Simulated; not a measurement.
# Quasiparticle gap of Bi4Te3Se3 (quasi-random alloy, started on the Bi2Te3 lattice) (P1)

Wanted: the gap of Bi4Te3Se3 (quasi-random alloy, started on the Bi2Te3 lattice) (P1) with a many-body correction, and the time that it takes.

Calculated with an electronic-structure code; PBEsol, then G0W0 on it, plane waves, PAW.

### 1. Starting point

The cell holds 40 atoms: 16 Bi, 12 Te and 12 Se. Its edges and angles: a = 10.272 Å, b = 11.377 Å, c = 11.377 Å, α = 81.8°, β = 103.7°, γ = 94.5°. It derives from Bi2Te3.

The start is a generated structure, not a measured one. Spin-orbit coupling is left out unless a step names it.

The logs state that the PAW files were generated under PBE.

### 2. Relaxing the structure

The structure is relaxed first.

This step: DFT, PBEsol-D3(BJ), plane waves, PAW; PAW set soft_1.

Contents of input.yaml:

```yaml
crystal:
  lattice:
    - [0.0, -2.482771455, 9.9670034506]
    - [10.7507157592, 3.7241571825, 0.0]
    - [-2.1501431518, 11.1724715476, 0.0]
  atoms:
    - { symbol: Bi, position: [0.2, 0.05, 0.25] }
    - { symbol: Bi, position: [0.2, 0.925, 0.625] }
    - { symbol: Bi, position: [0.2, 0.8, 0.0] }
    - { symbol: Bi, position: [0.2, 0.675, 0.375] }
    - { symbol: Bi, position: [0.2, 0.55, 0.75] }
    - { symbol: Bi, position: [0.2, 0.425, 0.125] }
    - { symbol: Bi, position: [0.2, 0.3, 0.5] }
    - { symbol: Bi, position: [0.2, 0.175, 0.875] }
    - { symbol: Bi, position: [0.8, 0.075, 0.375] }
    - { symbol: Bi, position: [0.8, 0.95, 0.75] }
    - { symbol: Bi, position: [0.8, 0.825, 0.125] }
    - { symbol: Bi, position: [0.8, 0.7, 0.5] }
    - { symbol: Bi, position: [0.8, 0.575, 0.875] }
    - { symbol: Bi, position: [0.8, 0.45, 0.25] }
    - { symbol: Bi, position: [0.8, 0.325, 0.625] }
    - { symbol: Bi, position: [0.8, 0.2, 0.0] }
    - { symbol: Te, position: [0.0, 0.0, 0.0] }
    - { symbol: Se, position: [0.0, 0.875, 0.375] }
    - { symbol: Te, position: [0.0, 0.75, 0.75] }
    - { symbol: Te, position: [0.0, 0.625, 0.125] }
    - { symbol: Te, position: [0.0, 0.5, 0.5] }
    - { symbol: Se, position: [0.0, 0.375, 0.875] }
    - { symbol: Te, position: [0.0, 0.25, 0.25] }
    - { symbol: Te, position: [0.0, 0.125, 0.625] }
    - { symbol: Se, position: [0.6285, 0.0261875, 0.1309375] }
    - { symbol: Se, position: [0.6285, 0.9011875, 0.5059375] }
    - { symbol: Se, position: [0.6285, 0.7761875, 0.8809375] }
    - { symbol: Se, position: [0.6285, 0.6511875, 0.2559375] }
    - { symbol: Se, position: [0.6285, 0.5261875, 0.6309375] }
    - { symbol: Te, position: [0.6285, 0.4011875, 0.0059375] }
    - { symbol: Te, position: [0.6285, 0.2761875, 0.3809375] }
    - { symbol: Se, position: [0.6285, 0.1511875, 0.7559375] }
    - { symbol: Te, position: [0.3715, 0.0988125, 0.4940625] }
    - { symbol: Te, position: [0.3715, 0.9738125, 0.8690625] }
    - { symbol: Se, position: [0.3715, 0.8488125, 0.2440625] }
    - { symbol: Se, position: [0.3715, 0.7238125, 0.6190625] }
    - { symbol: Se, position: [0.3715, 0.5988125, 0.9940625] }
    - { symbol: Te, position: [0.3715, 0.4738125, 0.3690625] }
    - { symbol: Te, position: [0.3715, 0.3488125, 0.7440625] }
    - { symbol: Se, position: [0.3715, 0.2238125, 0.1190625] }
kpoints:
  mp_grid: { grid: [2, 2, 2] }
hamiltonian:
  xc: pbesol
  dispersion: d3bj
  pseudopotentials: { kind: paw, paw: { folder: soft_1 }, xc_functional: pbe }
scf:
  occupations: { method: fermi_dirac, width: 0.02 }
relax:
  f_tol: 0.02
  max_steps: 100
  cell: {}
```

On the command line:

```
$ dft run input.yaml --threads 2 --pin off --max-ram 92160MiB --backend cuda --events-out ev --progress --plain --runs-dir out --devices 1 --max-vram 13GiB
```

Numbers of over 12 decimals in the logs are rounded to 6 here.

What it wrote:

```text
GPUs: using 1 of 1 available (devices: 1).
Engine: dft, x86_64-unknown-linux-gnu
Pseudopotentials: kind: paw
Pseudopotential: Bi, paw, valence charge 15, recommended cutoff 420 eV (normal), soft_1/Bi.paw
Pseudopotential: Te, paw, valence charge 16, recommended cutoff 420 eV (normal), soft_1/Te.paw
Pseudopotential: Se, paw, valence charge 16, recommended cutoff 420 eV (normal), soft_1/Se.paw
Functional definition: PBEsol
  exchange = pbesol_x
  correlation = pbesol_c
device memory: the entry about to start is reckoned to put 8.4 GiB on a device that reports 46.1 GiB free (of which the cap on the GPU budget leaves the run 13.0 GiB)
GPU FFT provider: cuFFT
GPU libraries: cuBLAS 13.8.2, cuFFT 12.4.0, cuSOLVER 12.3.4
Crystal: 40 atoms, lattice volume = 1276.968 Å³
Basis set: ecut = 420 eV, 24917 PW (Γ), exchange–correlation on 144×160×160 points (8 copies of the dense FFT grid, shifted against one another)
Bands: 375, of which v1, the nominal top of the filled ones, is band 312 counted from 1 (311 counted from 0)
Symmetry: 1 space group operations
Space group: P1 (ITA 1), of the structure as read, at distance tolerance 1.1e-4 Å
k-points: 8
Non-local potential: Bi, projectors of the file, l = 0: 2, l = 1: 2, l = 2: 2, l = 3: 1
Non-local potential: Te, projectors of the file, l = 0: 2, l = 1: 2, l = 2: 2, l = 3: 1
Non-local potential: Se, projectors of the file, l = 0: 2, l = 1: 2, l = 2: 3, l = 3: 1
PAW form: soft (Blöchl's): semilocal exchange-correlation on the pseudo side does not see the compensation charge
PAW frozen core: Bi, regenerated for the run's functional, and the local potential with it (the file was generated under x = pbe(κ = 0.804, μ = 0.219515), c = pbe(β = 0.066725))
PAW frozen core: Te, regenerated for the run's functional, and the local potential with it (the file was generated under x = pbe(κ = 0.804, μ = 0.219515), c = pbe(β = 0.066725))
PAW frozen core: Se, regenerated for the run's functional, and the local potential with it (the file was generated under x = pbe(κ = 0.804, μ = 0.219515), c = pbe(β = 0.066725))
PAW one-centre angular grid: Bi, 590 points (default); XC on 64 Gauss nodes
PAW one-centre angular grid: Te, 590 points (default); XC on 64 Gauss nodes
PAW one-centre angular grid: Se, 590 points (default); XC on 64 Gauss nodes
Initial density: superposition of atomic densities (chi_scale 0.1, normalization cell, long waves kept (reshape's long-wave potential 0.73 eV rms))
Initial wavefunctions: pseudopotential atomic-orbital guess
GPU buffer pool allocated for 460800 grid points (all kernels)
GPU transforms: local potential and band sums: pruned to the plane-wave sphere, on 72×80×80
Functional: x = pbesol(κ = 0.804, μ = 0.123457), c = pbesol(β = 0.046)
SCF iter   1: F=—  HF=-343866.069416 eV  |F-HF|=—  |Δ(HF+E_count)|=         —  Δρ=4.09e-2  dr2=1.70e2  ethr=3.10e-3  ⟨swp⟩=6.8  Hψ=11923  notcnv=0  defer=207
preconditioner: auto → Resta (q_TF=auto, 2.421 Å⁻¹)  ε∞=4.3  [insulator: Δε(μ)=0.205 eV  Ē_g=8.599 eV  σ=0.020 eV  W_gap=0.99  n_scr=306 (ndim 8)  ℏωp=15.6 eV  f_vac=0.015  D(μ)=0.18/eV (n_scr^D=0)  ε∞_Penn≈4.3]
SCF iter   2: F=—  HF=-343851.537365 eV  |F-HF|=—  |Δ(HF+E_count)|=    1.45e1  Δρ=2.43e-2  dr2=3.35e1  ethr=3.10e-3  ⟨swp⟩=4.4  Hψ=6178  notcnv=0  defer=426
SCF iter   3: F=—  HF=-343847.100466 eV  |F-HF|=—  |Δ(HF+E_count)|=    4.44e0  Δρ=1.08e-2  dr2=1.64e0  ethr=3.10e-3  ⟨swp⟩=3.0  Hψ=3596  notcnv=0  defer=440
SCF iter   4: F=—  HF=-343846.769629 eV  |F-HF|=—  |Δ(HF+E_count)|=   3.31e-1  Δρ=3.12e-3  dr2=3.55e-1  ethr=2.62e-4  ⟨swp⟩=4.1  Hψ=4800  notcnv=0  defer=440
SCF iter   5: F=—  HF=-343846.726608 eV  |F-HF|=—  |Δ(HF+E_count)|=   4.30e-2  Δρ=1.16e-3  dr2=5.81e-2  ethr=5.69e-5  ⟨swp⟩=4.0  Hψ=5191  notcnv=0  defer=440
SCF iter   6: F=—  HF=-343846.721389 eV  |F-HF|=—  |Δ(HF+E_count)|=   5.22e-3  Δρ=4.69e-4  dr2=6.68e-3  ethr=9.31e-6  ⟨swp⟩=2.1  Hψ=5233  notcnv=0  defer=440
SCF iter   7: F=—  HF=-343846.721792 eV  |F-HF|=—  |Δ(HF+E_count)|=   4.03e-4  Δρ=1.94e-4  dr2=1.46e-3  ethr=1.07e-6  ⟨swp⟩=2.0  Hψ=5056  notcnv=0  defer=440
SCF iter   8: F=—  HF=-343846.721121 eV  |F-HF|=—  |Δ(HF+E_count)|=   6.71e-4  Δρ=7.35e-5  dr2=1.28e-4  ethr=2.34e-7  ⟨swp⟩=2.0  Hψ=4992  notcnv=0  defer=440
SCF iter   9: F=—  HF=-343846.720811 eV  |F-HF|=—  |Δ(HF+E_count)|=   3.10e-4  Δρ=3.03e-5  dr2=3.97e-5  ethr=2.06e-8  ⟨swp⟩=2.0  Hψ=4993  notcnv=0  defer=440
SCF iter  10: F=—  HF=-343846.723347 eV  |F-HF|=—  |Δ(HF+E_count)|=   2.54e-3  Δρ=1.37e-5  dr2=7.04e-6  ethr=6.36e-9  ⟨swp⟩=2.0  Hψ=5201  notcnv=0  defer=440
SCF iter  11: F=—  HF=-343846.723348 eV  |F-HF|=—  |Δ(HF+E_count)|=   1.22e-6  Δρ=5.35e-6  dr2=6.01e-7  ethr=1.13e-9  ⟨swp⟩=2.0  Hψ=5002  notcnv=0  defer=440
SCF iter  12: F=—  HF=-343846.723349 eV  |F-HF|=—  |Δ(HF+E_count)|=   5.24e-7  Δρ=2.45e-6  dr2=1.84e-7  ethr=1.60e-11  ⟨swp⟩=4.0  Hψ=10520  notcnv=0
SCF iter  13: F=-343846.723349 eV  HF=-343846.723349 eV  |F-HF|=5.12e-9  |Δ(HF+E_count)|=   8.78e-8  Δρ=8.92e-7  dr2=2.98e-8  ethr=1.60e-11  ⟨swp⟩=4.0  Hψ=10517  notcnv=0
SCF 1 converged in 13 iterations: F = -343846.723349 eV  dr2 = 2.98e-8
[...]
E_local      = -70619.576629  (includes V_loc(G=0)·N_el)
  E_nonlocal   = 3167.177899
  E_hartree    = 33602.540775
  E_xc         = -4904.032598
  E_vxc        = -4430.110920  (∫ρ·V_xc dr)
  E_paw        = -248284.329649  (= ΣΔE_a)
  E_vpaw       = -11719.931442  (= ΣTr[D̂ρ^β])
  E_aug_tail   = -0.000059  (compensation charges beyond the density's cutoff)
  E_ewald      = -64272.093307
  E_disp       = -17.298033  (pairwise vdW)
  E_core_change = 18.035865  (= ΣΔE_core)
  E_smearing   = -0.001128  (= −TS)
  E_closure    = 0.000000  (closes the sum)
  Σ components = -343849.255188   (vs F -343849.255188, Δ=0.00e0)
--- Forces (eV/Å), atoms counted from 1 ---
  atom   1  Bi     0.00423911    -0.00237504    -0.00186388
  atom   2  Bi    -0.00157745     0.00248313    -0.00458432
  atom   3  Bi    -0.00529834     0.00487644    -0.00070129
  atom   4  Bi    -0.00123704    -0.00503241    -0.00693574
  atom   5  Bi     0.00462640    -0.00186387    -0.00252730
  atom   6  Bi     0.00512798    -0.00188852    -0.00203516
  atom   7  Bi     0.00055645    -0.00268180    -0.00047039
  atom   8  Bi    -0.00088114     0.00381747    -0.00398092
  atom   9  Bi    -0.00151142    -0.00010901    -0.00426287
  atom  10  Bi    -0.00115527    -0.00190655    -0.00432545
  atom  11  Bi     0.00229995     0.00139921    -0.00595323
  atom  12  Bi    -0.00069486     0.00279884     0.00072127
  atom  13  Bi     0.00940204    -0.00411632    -0.00509489
  atom  14  Bi     0.00415908     0.00339285    -0.00269537
  atom  15  Bi    -0.00539346     0.00340437    -0.00720550
  atom  16  Bi    -0.00338082    -0.00288032     0.00070661
  atom  17  Te    -0.00094804    -0.00158877     0.00425364
  atom  18  Se    -0.00107567     0.00436677     0.00929954
  atom  19  Te    -0.00118823     0.00123745     0.00423776
  atom  20  Te    -0.00176388     0.00104030     0.00192695
  atom  21  Te     0.00012041    -0.00190126    -0.00202443
  atom  22  Se     0.00197925    -0.00313740     0.00841550
  atom  23  Te    -0.00055701     0.00347455     0.00565962
  atom  24  Te     0.00196348    -0.00231624     0.01511536
[...]
atom  33  Te     0.00023961     0.00135205     0.00182315
  atom  34  Te     0.00169390    -0.00373166     0.00089067
  atom  35  Se     0.00208516    -0.00357940     0.00161524
  atom  36  Se    -0.00004882     0.00631253    -0.00055491
  atom  37  Se     0.00005942     0.00386684     0.00133145
  atom  38  Te    -0.00358051     0.00210606     0.00102072
  atom  39  Te    -0.00058094    -0.00053008     0.00308933
  atom  40  Se    -0.00499309    -0.00265190    -0.00178904
  max |Σ_I F_I| component: 5.12e-6 eV/Å
--- Stress (GPa, compression-positive) ---
       -0.001292       0.000508      -0.000813
        0.000508      -0.002145      -0.001737
       -0.000813      -0.001737       0.005180
  P = ⅓ Tr σ = 0.0006 GPa (0.006 kbar)
--- Band table (eV; the first three rows and the last of 8) ---
  k-point 0: bands = [... 308 lower, 9.3646, 9.4214, 9.5682, 9.9995, 10.1479, 10.5183, 10.7800, 10.7891, ... 59 higher]
  k-point 1: bands = [... 308 lower, 9.4049, 9.4830, 9.5382, 9.6090, 10.6594, 10.7046, 10.8006, 10.8539, ... 59 higher]
  k-point 2: bands = [... 308 lower, 9.2087, 9.3221, 9.3895, 9.4216, 10.8540, 10.9300, 11.1909, 11.2258, ... 59 higher]
  k-point 7: bands = [... 308 lower, 9.2359, 9.3523, 9.4137, 9.5626, 10.5129, 10.8921, 11.0161, 11.0561, ... 59 higher]
--- Relaxed structure (6 steps of the walk, 6 accepted, 1 SCFs on fresh bases) ---
  F+E_penalty+E_count = -343849.25518765 eV   max|allowed force component| = 1.512e-2 eV/Å   (the final SCF, on the basis selected at the relaxed cell)
  cell:  # Å, volume = 1171.6176 Å³
    - [0.000423244, -2.423409, 9.578981]
    - [10.495689, 3.636058, 0.000691972]
    - [-2.104380, 10.923308, 0.00438483]
  atoms:
    - { symbol: Bi, position: [0.203543, 0.043909, 0.248945] }
    - { symbol: Bi, position: [0.203339, 0.918298, 0.622552] }
    - { symbol: Bi, position: [0.219078, 0.798298, 0.00859896] }
    - { symbol: Bi, position: [0.209154, 0.686015, 0.380173] }
    - { symbol: Bi, position: [0.210180, 0.552717, 0.757875] }
    - { symbol: Bi, position: [0.205645, 0.423244, 0.118055] }
    - { symbol: Bi, position: [0.210726, 0.299069, 0.499174] }
    - { symbol: Bi, position: [0.204390, 0.180115, 0.877724] }
    - { symbol: Bi, position: [0.791206, 0.063448, 0.369901] }
    - { symbol: Bi, position: [0.779041, 0.946463, 0.743707] }
    - { symbol: Bi, position: [0.788174, 0.825755, 0.124481] }
    - { symbol: Bi, position: [0.792762, 0.703881, 0.494580] }
    - { symbol: Bi, position: [0.788900, 0.572950, 0.871792] }
    - { symbol: Bi, position: [0.790274, 0.457690, 0.251266] }
    - { symbol: Bi, position: [0.794886, 0.328659, 0.632820] }
    - { symbol: Bi, position: [0.792104, 0.199290, -0.0049656] }
    - { symbol: Te, position: [-0.00397028, -0.00495694, -0.00678541] }
    - { symbol: Se, position: [-0.00479886, 0.873860, 0.370059] }
    - { symbol: Te, position: [-0.00390569, 0.751586, 0.753765] }
    - { symbol: Te, position: [0.00252955, 0.625632, 0.126403] }
    - { symbol: Te, position: [0.00496047, 0.502298, 0.505194] }
    - { symbol: Se, position: [-0.00312043, 0.376873, 0.876186] }
    - { symbol: Te, position: [-0.00494437, 0.249989, 0.247139] }
    - { symbol: Te, position: [-0.00587294, 0.123312, 0.624124] }
    - { symbol: Se, position: [0.628939, 0.028154, 0.126471] }
    - { symbol: Se, position: [0.624222, 0.896364, 0.501773] }
    - { symbol: Se, position: [0.628842, 0.770288, 0.885599] }
    - { symbol: Se, position: [0.626343, 0.655687, 0.256297] }
    - { symbol: Se, position: [0.631798, 0.533765, 0.628611] }
    - { symbol: Te, position: [0.607272, 0.399166, 0.00892384] }
    - { symbol: Te, position: [0.618054, 0.272234, 0.380573] }
    - { symbol: Se, position: [0.628783, 0.153508, 0.754667] }
    - { symbol: Te, position: [0.389700, 0.092457, 0.497176] }
    - { symbol: Te, position: [0.387985, 0.978388, 0.867151] }
    - { symbol: Se, position: [0.375633, 0.851065, 0.245736] }
    - { symbol: Se, position: [0.370820, 0.721842, 0.624480] }
    - { symbol: Se, position: [0.374896, 0.598840, 0.997307] }
    - { symbol: Te, position: [0.385782, 0.481665, 0.367588] }
    - { symbol: Te, position: [0.391736, 0.351532, 0.744440] }
    - { symbol: Se, position: [0.364919, 0.216651, 0.120445] }
[key lines of the parts left out:]
SCF converged after 6 iterations
Free energy (F): -343849.255188 eV
Fermi energy:    10.073702 eV
```

Wall time 43 s (1 × NVIDIA H100 80GB HBM3 (shared by 6 runs) with 2 threads of AMD EPYC 7R13 (Zen 3), shared host); peak memory 1.4 GiB; 60 s of CPU time.

Relaxation path:

| step | energy less that of the first step (eV) | largest force component (eV/Å) | pressure (GPa) | volume (Å³) |
| --- | --- | --- | --- | --- |
| 1 | 0.0000 | 1.1186 | -3.95 | 1276.97 |
| 2 | -1.4865 | 1.1425 | 3.51 | 1139.57 |
| 3 | -2.4884 | 0.2060 | -0.68 | 1185.63 |
| 4 | -2.5380 | 0.0526 | -0.07 | 1173.62 |
| 5 | -2.5416 | 0.0288 | 0.03 | 1170.97 |
| 6 | -2.5427 | 0.0151 | 0.00 | 1171.62 |
| 7* | -2.5318 | 0.0151 | 0.00 | 1171.62 |

Relaxation steps marked * repeat the geometry before them on a plane-wave basis chosen anew for their cell, so energy and pressure can jump there.

| cell as run | before | after | change |
| --- | --- | --- | --- |
| a (Å) | 10.272 | 9.881 | -3.8 % |
| b (Å) | 11.377 | 11.108 | -2.4 % |
| c (Å) | 11.377 | 11.124 | -2.2 % |
| β (°) | 103.73 | 103.91 | +0.2 % |
| γ (°) | 94.54 | 94.60 | +0.1 % |
| volume (Å³/atom) | 31.92 | 29.29 | -8.3 % |

The atoms that moved most (Å, as changes of fractional coordinates times the final cell):

| atom | dx | dy | dz | length |
| --- | --- | --- | --- | --- |
| Te30 | -0.028 | 0.077 | -0.203 | 0.219 |
| Bi10 | -0.024 | -0.031 | -0.201 | 0.205 |
| Te39 | 0.028 | -0.035 | 0.194 | 0.199 |
| Te33 | -0.073 | -0.033 | 0.174 | 0.192 |
| Bi3 | -0.036 | 0.042 | 0.183 | 0.191 |
| Te34 | 0.052 | -0.044 | 0.158 | 0.172 |
| Te38 | 0.086 | -0.022 | 0.137 | 0.163 |
| Bi9 | -0.111 | -0.076 | -0.084 | 0.159 |

The program's warnings for this run: band table not solved further.

[end of part 1 of 3]

[Paths, hosts, dates, memory and timing lines, banners, echoed tables and standing remarks are left out of the program output.]

[Logs are printed without paths, hosts, clocks, repeated set-up lines and the standing remarks that a program may print on its own settings, such as how far it seeks lower states.]

[Runs of the session that timed out or met a known fault of the program may be left out.]

[Cells called generated may have been cut or substituted from an entry of the Crystallography Open Database or the Materials Project.]

[Hosts, paths, dates, database ids (printed as entryN), source tags and the programs' standing remarks are cut or masked in the printed files.]

[Where an RPA ε∞ is given, it is that of the G0W0 mesh and is not shown converged in it. Names of k-points follow the symmetry that the program found, which can be lower than the space group named. Band edges on a path are those of the sampled points; other points can move an edge, and change direct to indirect where valleys lie close.]

[Hybrid gaps are those of their k-mesh and are not shown converged in it.]
